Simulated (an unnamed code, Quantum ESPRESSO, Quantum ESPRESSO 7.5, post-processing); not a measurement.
# 2H-CrSe2, layer by layer

Wanted: polarisability and band edges of 2H-CrSe2, layer by layer.

Program: Quantum ESPRESSO 7.5. Level of theory: plane-wave DFT, PBE, GBRV ultrasoft pseudopotentials (geometry by the unnamed code with PAW datasets; geometry under PBE and PBE-D3(BJ)). Results are calculated unless marked as measured.

This is a report of a sequence of runs, with most program output left out.

## (1) The starting structure

The cell holds 3 atoms: 2 Se and 1 Cr. Its edges and angles: a = 3.210 Å, b = 3.210 Å, c = 20.269 Å, α = 90.0°, β = 90.0°, γ = 120.0°. It derives from CrSe2. Vacuum lies along c.

This sheet is a model structure: its symmetry is held, and its stability is not tested here.

This run has no spin polarisation, although Cr can carry a moment. A spin-polarised state was not tried and may lie lower.

## (2) Geometry from the unnamed code, 1 layer

A relaxation in the unnamed code fixes the structure of this slab for the runs on it.

input.yaml reads:

```yaml
crystal:
  lattice:
    - [3.21, 0.0, 0.0]
    - [-1.605, 2.7799415461, 0.0]
    - [0.0, 0.0, 20.2687251337]
  atoms:
    - { symbol: Se, position: [0.3333333333, 0.6666666667, 0.4193653002] }
    - { symbol: Cr, position: [0.0, 0.0, 0.5] }
    - { symbol: Se, position: [0.3333333333, 0.6666666667, 0.5806346998] }
kpoints:
  mp_grid: { grid: [12, 12, 1] }
hamiltonian:
  xc: pbe
scf:
  occupations: { method: fermi_dirac, width: 0.05 }
  convergence: { dr2_threshold: 1.0e-08 }
efield:
  axis: 3
  dipole_correction: true
  ramp_position: 0.97
  ramp_width: 0.04
relax:
  f_tol: 0.01
  cell: { fix: [c, alpha, beta] }
output:
  write_potential: true
  write_density: true
  volumetric_format: npy
```

Command:

```console
> dft run input.yaml --threads 4 --pin off --max-ram 16384MiB --backend cpu --events-out ev --progress --plain --runs-dir out
```

The job ended after 14 s (4 threads of Arm Neoverse V1, shared host; peak memory 0.51 GiB).

The steps of the relaxation:

| step | energy less that of the first step (eV) | largest force component (eV/Å) | pressure (GPa) | volume (Å³) |
| --- | --- | --- | --- | --- |
| 1 | 0.0000 | 0.8844 | -1.33 | 180.87 |
| 2 | -0.0283 | 0.5361 | 0.21 | 185.70 |
| 3 | -0.0580 | 0.0679 | -0.17 | 181.46 |
| 4 | -0.0585 | 0.0114 | -0.03 | 180.97 |
| 5 | -0.0586 | 0.0001 | 0.00 | 180.84 |
| 6* | -0.0586 | 0.0001 | 0.00 | 180.84 |

Relaxation steps marked * repeat the geometry before them on a plane-wave basis chosen anew for their cell, so energy and pressure can jump there.

Forces are held to the 6 operations that the run works with; a distortion that breaks them can't arise in this run.

| cell as run | before | after | change |
| --- | --- | --- | --- |
| a (Å) | 3.210 | 3.210 | -0.0 % |
| b (Å) | 3.210 | 3.210 | -0.0 % |

The atoms that moved most (Å, along periodic axes as changes of fractional coordinates times the final cell, across vacuum about the mean position):

| atom | dx | dy | dz | length |
| --- | --- | --- | --- | --- |
| Se3 | 0.000 | 0.000 | -0.064 | 0.064 |
| Se1 | 0.000 | 0.000 | 0.064 | 0.064 |

The relaxed structure:

```cif
data_structure
_symmetry_space_group_name_H-M 'P 1'
_symmetry_Int_Tables_number 1
_cell_length_a 3.2097
_cell_length_b 3.2097
_cell_length_c 20.2687
_cell_angle_alpha 90.000
_cell_angle_beta 90.000
_cell_angle_gamma 120.000
_cell_volume 180.84
loop_
_atom_site_label
_atom_site_type_symbol
_atom_site_fract_x
_atom_site_fract_y
_atom_site_fract_z
_atom_site_occupancy
Se1 Se 0.33333 0.66667 0.42252 1
Cr2 Cr 0.00000 0.00000 0.50000 1
Se3 Se 0.33333 0.66667 0.57748 1
```

Numbers from this step:

| Item | Value |
| --- | --- |
| free energy | -14317.3487 eV |
| Fermi energy | 0.2780 eV |
| gap by band count | 0.7590 eV |
| symmetry operations | 6 |
| dipole along the normal | 3.77e-6 e·Å |
| vacuum level at the upper face over a Fermi level inside the gap | 4.879 eV |
| vacuum level at the lower face over a Fermi level inside the gap | 4.879 eV |

## (3) SCF with pw.x, 1 layer: no field

The zero-field run is the reference. tefield and dipfield are on already, so that all runs share k-points and boundary.

Level of this step: plane-wave DFT, PBE, GBRV ultrasoft pseudopotentials (Quantum ESPRESSO 7.5).

n1.f0.in reads:

```
&control
  prefix = 'n1.f0'
  outdir = './out'
  pseudo_dir = './pseudo'
  calculation = 'scf'
  tprnfor = .true.
  tefield = .true.
  dipfield = .true.
/
&system
  ibrav = 0
  nat = 3
  ntyp = 2
  ecutwfc = 40
  ecutrho = 200
  occupations = 'smearing'
  smearing = 'fd'
  degauss = 0.004
  edir = 3
  emaxpos = 0.97
  eopreg = 0.04
  eamp = 0.0
  nbnd = 17
/
&electrons
  conv_thr = 1e-09
  mixing_beta = 0.4
  electron_maxstep = 120
  mixing_mode = 'plain'
/
ATOMIC_SPECIES
  Se  78.9710  se_pbe_v1.uspp.F.UPF
  Cr  51.9961  cr_pbe_v1.5.uspp.F.UPF
CELL_PARAMETERS angstrom
  3.20971282077087 -0.00000000000000 0.00000000000000
  -1.60485641038543 2.77969284164018 -0.00000000000000
  0.00000000000000 -0.00000000000000 20.26872513370000
ATOMIC_POSITIONS crystal
  Se  0.333333333333 0.666666666667 0.422520503223
  Cr  0.000000000000 -0.000000000000 0.500000081631
  Se  0.333333333333 0.666666666667 0.577479415146
K_POINTS automatic
  12 12 1 0 0 0
```

Command:

```console
> OMP_NUM_THREADS=1 mpirun -n 4 pw.x -nk 4 -in n1.f0.in > n1.f0.out
```

Numbers from this step:

* free energy: -3575.6472 eV
* Fermi energy: -0.3517 eV
* dipole along the normal: 0 e·Å
* valence top, on the run's zero: -0.7325 eV
* conduction bottom, on the run's zero: 0.02660 eV
* gap by band count: 0.7591 eV

The run needed 14 iterations to bring the estimated error under 1e-09 Ry; the largest force on any atom, held or free, is 0.01 eV/Å.

## (4) Electrostatic potential, 1 layer

The vacuum level is read from the electrostatic potential (plot_num = 11), averaged over planes.

n1.f0.pot.in reads:

```
&inputpp
  prefix = 'n1.f0'
  outdir = './out'
  filplot = 'n1.f0.pot.dat'
  plot_num = 11
/
```

Command:

```console
> OMP_NUM_THREADS=1 mpirun -n 4 pp.x -in n1.f0.pot.in > n1.f0.pot.out
```

This step gave:

```
slope of the potential above                                          : 4.59e-5 eV/Å
upper vacuum line continued to the top atoms, over the valence top    : 5.260 eV
slope of the potential below                                          : -3.42e-5 eV/Å
lower vacuum line continued to the bottom atoms, over the valence top : 5.260 eV
vacuum level at the upper face over the valence top of the mesh       : 5.260 eV
vacuum level at the lower face over the valence top of the mesh       : 5.260 eV
```

Electrostatic potential energy of an electron, with the sawtooth; zero at the highest filled level of the SCF mesh. The potential energy, planar mean by z:

| z (Å) | potential energy, planar mean (eV) |
| --- | --- |
| 0 | 5.26 |
| 1 | 5.26 |
| 2 | 5.26 |
| 3 | 5.26 |
| 4 | 5.26 |
| 5 | 5.26 |
| 6 | 5.23 |
| 7 | 4.71 |
| 8 | -5.32 |
| 9 | -10.5 |
| 10 | -15.7 |
| 11 | -5.33 |
| 12 | -13.0 |
| 13 | 4.03 |
| 14 | 5.20 |
| 15 | 5.26 |
| 16 | 5.26 |
| 17 | 5.26 |
| 18 | 5.26 |
| 19 | 5.26 |
| 20 | 5.26 |

## (5) Self-consistent run, 1 layer: field 0.1 V/Å

eamp is the field in Hartree atomic units (1 a.u. = 51.42 V/Å). With dipfield on, it is the field in the vacuum beside an isolated sheet. The run starts from the density of the one before.

n1.f1.in is the input of step 3 with these lines changed:

```diff
@@ -1,3 +1,3 @@
 &control
-  prefix = 'n1.f0'
+  prefix = 'n1.f1'
   outdir = './out'
@@ -21,3 +21,3 @@
   eopreg = 0.04
-  eamp = 0.0
+  eamp = 0.00194469
   nbnd = 17
@@ -29,2 +29,3 @@
   mixing_mode = 'plain'
+  startingpot = 'file'
 /
```

Command:

```console
> cp -r out/n1.f0.save out/n1.f1.save
> OMP_NUM_THREADS=1 mpirun -n 4 pw.x -nk 4 -in n1.f1.in > n1.f1.out
```

Read from the output:

```
free energy                          : -3575.6486 eV
Fermi energy                         : -0.3374 eV
dipole along the normal              : 0.02700 e·Å
valence top, on the run's zero       : -0.7181 eV
conduction bottom, on the run's zero : 0.04093 eV
```

## (6) Electrostatic potential, 1 layer

n1.f1.pot.in reads:

```
&inputpp
  prefix = 'n1.f1'
  outdir = './out'
  filplot = 'n1.f1.pot.dat'
  plot_num = 11
/
```

Command:

```console
> OMP_NUM_THREADS=1 mpirun -n 4 pp.x -in n1.f1.pot.in > n1.f1.pot.out
```

Read from the output:

- slope of the potential above: 0.1000 eV/Å
- upper vacuum line continued to the top atoms, over the valence top: 5.144 eV
- slope of the potential below: 0.09996 eV/Å
- lower vacuum line continued to the bottom atoms, over the valence top: 5.377 eV

The slope in the vacuum is 0.100 eV/Å for an applied 0.10 V/Å, as it should be.

## (7) Bands along a path, 1 layer: no field

A bands run reads the converged density and follows the path given under K_POINTS.

n1.f0.bands.in is the input of step 5 with these lines changed:

```diff
@@ -1,7 +1,6 @@
 &control
-  prefix = 'n1.f1'
+  prefix = 'n1.f0.bands'
   outdir = './out'
   pseudo_dir = './pseudo'
-  calculation = 'scf'
-  tprnfor = .true.
+  calculation = 'bands'
   tefield = .true.
@@ -21,3 +20,3 @@
   eopreg = 0.04
-  eamp = 0.00194469
+  eamp = 0.0
   nbnd = 17
@@ -25,7 +24,6 @@
 &electrons
-  conv_thr = 1e-09
+  conv_thr = 1e-07
   mixing_beta = 0.4
   electron_maxstep = 120
-  mixing_mode = 'plain'
-  startingpot = 'file'
+  mixing_mode = 'local-TF'
 /
@@ -42,3 +40,7 @@
   Se  0.333333333333 0.666666666667 0.577479415146
-K_POINTS automatic
-  12 12 1 0 0 0
+K_POINTS crystal_b
+4
+  0.0000000000 0.0000000000 0.0000000000 12
+  0.5000000000 0.0000000000 0.0000000000 12
+  0.3333333333 0.3333333333 0.0000000000 12
+  0.0000000000 0.0000000000 0.0000000000 1
```

Command:

```console
> cp -r out/n1.f0.save out/n1.f0.bands.save
> cp out/n1.f0.xml out/n1.f0.bands.xml
> OMP_NUM_THREADS=1 mpirun -n 4 pw.x -nk 4 -in n1.f0.bands.in > n1.f0.bands.out
```

Read from the output:

- dipole along the normal: 0 e·Å
- valence top, on the run's zero: -0.7327 eV
- conduction bottom, on the run's zero: 0.02637 eV
- gap by band count: 0.7590 eV

Band numbers count within the set of bands kept for display. Electronic bands along the path, in eV, zero at the highest filled level of the SCF mesh; v1 is the highest filled band, c1 the lowest empty one:

| point | v4 | v3 | v2 | v1 | c1 | c2 | c3 | c4 |
| --- | --- | --- | --- | --- | --- | --- | --- | --- |
| Γ | -1.64 | -0.88 | -0.88 | -0.18 | 2.82 | 2.82 | 2.96 | 2.96 |
| halfway | -1.65 | -1.33 | -1.21 | -0.54 | 1.31 | 1.82 | 1.83 | 3.05 |
| M | -2.25 | -1.56 | -0.71 | -0.70 | 0.99 | 1.23 | 2.86 | 3.13 |
| halfway | -2.80 | -2.51 | -1.56 | -0.20 | 0.96 | 1.46 | 2.17 | 3.04 |
| K | -3.41 | -3.33 | -1.63 | 0.00 | 0.76 | 1.73 | 1.83 | 3.21 |
| halfway | -2.40 | -1.65 | -1.02 | -0.48 | 1.20 | 1.44 | 1.64 | 2.95 |
| Γ | -1.64 | -0.88 | -0.88 | -0.18 | 2.82 | 2.82 | 2.96 | 2.96 |

Along this path the valence top lies at K and the conduction bottom at K.

## (8) Polarisability from the dipole between 0 and 0.1 V/A, 1 layer

This step gave:

| Property | Result |
| --- | --- |
| change of slope in the vacuum | 0.09999 eV/Å |
| polarisability a cell | 3.889 Å³ |
| sheet polarisability 4πα/A | 5.477 Å |

The change of the potential energy, second field less first by z:

z (Å), change of the potential energy, second field less first (eV) and a bar from the least value:
```
        0     -0.369 ######
        1     -0.639 
        2     -0.539 ##
        3     -0.439 #####
        4     -0.339 #######
        5     -0.239 ##########
        6     -0.141 ############
        7     -0.054 ##############
        8     -0.011 ###############
        9     -0.003 ###############
       10     -0.001 ###############
       11      0.003 ###############
       12      0.008 ###############
       13      0.038 ################
       14      0.117 ##################
       15      0.214 ####################
       16      0.313 #######################
       17      0.413 #########################
       18      0.513 ############################
       19      0.613 ##############################
       20      0.094 ##################
```

## (9) Relaxation with the unnamed code, 2 layers

Level of this step: plane-wave DFT, PBE-D3(BJ), unnamed-code PAW (unnamed code).

System of this step: 2H-CrSe2, 2 layers, AA' stacking. The cell holds 6 atoms: 4 Se and 2 Cr. Cell: a = 3.210 Å, b = 3.210 Å, c = 26.837 Å, α = 90.0°, β = 90.0°, γ = 120.0°. It derives from CrSe2. Vacuum lies along c.

input.yaml, the sections that differ from step 2:

```yaml
crystal:
  lattice:
    - [3.21, 0.0, 0.0]
    - [-1.605, 2.7799415461, 0.0]
    - [0.0, 0.0, 26.8374502675]
  atoms:
    - { symbol: Se, position: [0.3333333333, 0.6666666667, 0.316721593] }
    - { symbol: Cr, position: [0.0, 0.0, 0.3776201713] }
    - { symbol: Se, position: [0.3333333333, 0.6666666667, 0.4385187496] }
    - { symbol: Se, position: [0.0, 0.0, 0.5614812504] }
    - { symbol: Cr, position: [0.3333333333, 0.6666666667, 0.6223798287] }
    - { symbol: Se, position: [0.0, 0.0, 0.683278407] }
hamiltonian:
  xc: pbe
  dispersion: d3bj
# kpoints, scf, efield, relax, output: as in step 2
```

Command:

```console
> dft run input.yaml --threads 4 --pin off --max-ram 16384MiB --backend cpu --events-out ev --progress --plain --runs-dir out
```

Run time: 56 s. Hardware: 4 threads; peak memory 0.7 GiB; 3.6 min of CPU time.

Step by step:

| step | energy less that of the first step (eV) | largest force component (eV/Å) | pressure (GPa) | volume (Å³) |
| --- | --- | --- | --- | --- |
| 1 | 0.0000 | 1.0092 | -3.11 | 239.49 |
| 2 | -0.1545 | 0.3658 | 0.14 | 237.60 |
| 3 | -0.1610 | 0.2097 | 0.26 | 232.50 |
| 4 | -0.1790 | 0.0791 | -0.20 | 233.67 |
| 5 | -0.1815 | 0.0180 | -0.01 | 233.94 |
| 6 | -0.1817 | 0.0026 | -0.01 | 233.84 |
| 7* | -0.1813 | 0.0027 | 0.00 | 233.84 |

Relaxation steps marked * repeat the geometry before them on a plane-wave basis chosen anew for their cell, so energy and pressure can jump there.

| cell as run | before | after | change |
| --- | --- | --- | --- |
| a (Å) | 3.210 | 3.172 | -1.2 % |
| b (Å) | 3.210 | 3.172 | -1.2 % |

The atoms that moved most (Å, along periodic axes as changes of fractional coordinates times the final cell, across vacuum about the mean position):

| atom | dx | dy | dz | length |
| --- | --- | --- | --- | --- |
| Se6 | 0.000 | 0.000 | -0.208 | 0.208 |
| Se1 | 0.000 | 0.000 | 0.208 | 0.208 |
| Cr5 | 0.000 | 0.000 | -0.147 | 0.147 |
| Cr2 | 0.000 | 0.000 | 0.147 | 0.147 |
| Se3 | 0.000 | 0.000 | 0.085 | 0.085 |
| Se4 | 0.000 | 0.000 | -0.085 | 0.085 |

Final coordinates:

```xyz
6
Lattice="3.1719 0.0000 0.0000 -1.5860 2.7470 0.0000 0.0000 0.0000 26.8375" Properties=species:S:1:pos:R:3
Se    0.0000    1.8313    8.7084
Cr    0.0000    0.0000   10.2814
Se    0.0000    1.8313   11.8537
Se    0.0000    0.0000   14.9838
Cr    0.0000    1.8313   16.5560
Se    0.0000    0.0000   18.1291
```

Numbers from this step:

| Property | Result |
| --- | --- |
| free energy | -28636.7832 eV |
| Fermi energy | 3.202 eV |
| gap by band count | 0.6776 eV |
| dipole along the normal | 6.31e-6 e·Å |
| vacuum level at the upper face over a Fermi level inside the gap | 4.760 eV |
| vacuum level at the lower face over a Fermi level inside the gap | 4.760 eV |

## (10) Ground state, 2 layers: no field

Level of this step: plane-wave DFT, PBE, GBRV ultrasoft pseudopotentials (Quantum ESPRESSO 7.5).

n2.f0.in reads:

```
&control
  prefix = 'n2.f0'
  outdir = './out'
  pseudo_dir = './pseudo'
  calculation = 'scf'
  tprnfor = .true.
  tefield = .true.
  dipfield = .true.
/
&system
  ibrav = 0
  nat = 6
  ntyp = 2
  ecutwfc = 40
  ecutrho = 200
  occupations = 'smearing'
  smearing = 'fd'
  degauss = 0.004
  edir = 3
  emaxpos = 0.97
  eopreg = 0.04
  eamp = 0.0
  nbnd = 30
/
&electrons
  conv_thr = 1e-09
  mixing_beta = 0.4
  electron_maxstep = 120
  mixing_mode = 'plain'
/
ATOMIC_SPECIES
  Se  78.9710  se_pbe_v1.uspp.F.UPF
  Cr  51.9961  cr_pbe_v1.5.uspp.F.UPF
CELL_PARAMETERS angstrom
  3.17194748010477 0.00000000000000 -0.00000000000000
  -1.58597374005239 2.74698709724077 0.00000000000000
  -0.00000000000000 0.00000000000000 26.83745026750000
ATOMIC_POSITIONS crystal
  Se  0.333333333333 0.666666666667 0.324486739148
  Cr  0.000000000000 -0.000000000000 0.383099019327
  Se  0.333333333333 0.666666666667 0.441684901959
  Se  -0.000000000000 -0.000000000000 0.558315100343
  Cr  0.333333333333 0.666666666667 0.616900979930
  Se  -0.000000000000 -0.000000000000 0.675513259292
K_POINTS automatic
  12 12 1 0 0 0
```

Command:

```console
> OMP_NUM_THREADS=1 mpirun -n 4 pw.x -nk 4 -in n2.f0.in > n2.f0.out
```

Numbers from this step:

| Quantity | Value |
| --- | --- |
| free energy | -7151.2222 eV |
| energy at zero smearing | -7151.2222 eV |
| Fermi energy | 2.227 eV |
| dipole along the normal | 0 e·Å |
| valence top, on the run's zero | 1.913 eV |
| conduction bottom, on the run's zero | 2.589 eV |
| gap by band count | 0.6754 eV |

## (11) Potential by pp.x, 2 layers

n2.f0.pot.in reads:

```
&inputpp
  prefix = 'n2.f0'
  outdir = './out'
  filplot = 'n2.f0.pot.dat'
  plot_num = 11
/
```

Command:

```console
> OMP_NUM_THREADS=1 mpirun -n 4 pp.x -in n2.f0.pot.in > n2.f0.pot.out
```

Read from the output:

```
slope of the potential above                                          : 4.71e-5 eV/Å
upper vacuum line continued to the top atoms, over the valence top    : 5.076 eV
slope of the potential below                                          : -3.38e-5 eV/Å
lower vacuum line continued to the bottom atoms, over the valence top : 5.076 eV
vacuum level at the upper face over the valence top of the mesh       : 5.076 eV
vacuum level at the lower face over the valence top of the mesh       : 5.076 eV
```

## (12) Ground state, 2 layers: field 0.1 V/Å

n2.f1.in is the input of step 10 with these lines changed:

```diff
@@ -1,3 +1,3 @@
 &control
-  prefix = 'n2.f0'
+  prefix = 'n2.f1'
   outdir = './out'
@@ -21,3 +21,3 @@
   eopreg = 0.04
-  eamp = 0.0
+  eamp = 0.00194469
   nbnd = 30
@@ -29,2 +29,3 @@
   mixing_mode = 'plain'
+  startingpot = 'file'
 /
```

Command:

```console
> cp -r out/n2.f0.save out/n2.f1.save
> OMP_NUM_THREADS=1 mpirun -n 4 pw.x -nk 4 -in n2.f1.in > n2.f1.out
```

Numbers from this step:

- free energy: -7151.2249 eV
- energy at zero smearing: -7151.2248 eV
- Fermi energy: 2.240 eV
- dipole along the normal: 0.05363 e·Å
- valence top, on the run's zero: 1.930 eV
- conduction bottom, on the run's zero: 2.572 eV
- gap by band count: 0.6415 eV

## (13) Potential by pp.x, 2 layers

n2.f1.pot.in reads:

```
&inputpp
  prefix = 'n2.f1'
  outdir = './out'
  filplot = 'n2.f1.pot.dat'
  plot_num = 11
/
```

Command:

```console
> OMP_NUM_THREADS=1 mpirun -n 4 pp.x -in n2.f1.pot.in > n2.f1.pot.out
```

This step gave:

```
slope of the potential above                                          : 0.1000 eV/Å
upper vacuum line continued to the top atoms, over the valence top    : 4.989 eV
slope of the potential below                                          : 0.09996 eV/Å
lower vacuum line continued to the bottom atoms, over the valence top : 5.161 eV
```

The slope in the vacuum is 0.100 eV/Å for an applied 0.10 V/Å, as it should be.

## (14) Bands along a path, 2 layers: no field

n2.f0.bands.in is the input of step 12 with these lines changed:

```diff
@@ -1,7 +1,6 @@
 &control
-  prefix = 'n2.f1'
+  prefix = 'n2.f0.bands'
   outdir = './out'
   pseudo_dir = './pseudo'
-  calculation = 'scf'
-  tprnfor = .true.
+  calculation = 'bands'
   tefield = .true.
@@ -21,3 +20,3 @@
   eopreg = 0.04
-  eamp = 0.00194469
+  eamp = 0.0
   nbnd = 30
@@ -25,7 +24,6 @@
 &electrons
-  conv_thr = 1e-09
+  conv_thr = 1e-07
   mixing_beta = 0.4
   electron_maxstep = 120
-  mixing_mode = 'plain'
-  startingpot = 'file'
+  mixing_mode = 'local-TF'
 /
@@ -45,3 +43,7 @@
   Se  -0.000000000000 -0.000000000000 0.675513259292
-K_POINTS automatic
-  12 12 1 0 0 0
+K_POINTS crystal_b
+4
+  0.0000000000 0.0000000000 0.0000000000 12
+  0.5000000000 0.0000000000 0.0000000000 12
+  0.3333333333 0.3333333333 0.0000000000 12
+  0.0000000000 0.0000000000 0.0000000000 1
```

Command:

```console
> cp -r out/n2.f0.save out/n2.f0.bands.save
> cp out/n2.f0.xml out/n2.f0.bands.xml
> OMP_NUM_THREADS=1 mpirun -n 4 pw.x -nk 4 -in n2.f0.bands.in > n2.f0.bands.out
```

Read from the output:

- dipole along the normal: 0 e·Å
- valence top, on the run's zero: 1.913 eV
- conduction bottom, on the run's zero: 2.589 eV
- gap by band count: 0.6754 eV

Band numbers count within the set of bands kept for display. Electronic bands along the path, in eV, zero at the highest filled level of the SCF mesh; v1 is the highest filled band, c1 the lowest empty one:

| point | v4 | v3 | v2 | v1 | c1 | c2 | c3 | c4 |
| --- | --- | --- | --- | --- | --- | --- | --- | --- |
| Γ | -1.00 | -1.00 | -0.51 | 0.00 | 2.75 | 2.75 | 2.82 | 2.82 |
| halfway | -1.29 | -1.28 | -0.75 | -0.70 | 1.10 | 1.31 | 1.64 | 1.68 |
| M | -0.95 | -0.87 | -0.85 | -0.74 | 0.88 | 0.91 | 1.10 | 1.19 |
| halfway | -1.83 | -1.77 | -0.39 | -0.31 | 0.86 | 0.89 | 1.33 | 1.39 |
| K | -1.85 | -1.85 | -0.18 | -0.11 | 0.68 | 0.68 | 1.37 | 1.71 |
| halfway | -1.31 | -1.10 | -0.65 | -0.63 | 0.91 | 1.18 | 1.31 | 1.39 |
| Γ | -1.00 | -1.00 | -0.51 | 0.00 | 2.75 | 2.75 | 2.82 | 2.82 |

Along this path the valence top lies at Γ and the conduction bottom at K.

[end of part 1 of 2]

[Logs are printed without paths, hosts, clocks, repeated set-up lines and the standing remarks that a program may print on its own settings, such as how far it seeks lower states.]

[Hosts, paths, dates, database ids (printed as entryN), source tags and the programs' standing remarks are cut or masked in the printed files.]

[Maps of the electrostatic potential energy from the unnamed code leave out the sawtooth potential of an applied field or a dipole correction, so their vacuum need not be flat; planar profiles and work functions include it.]
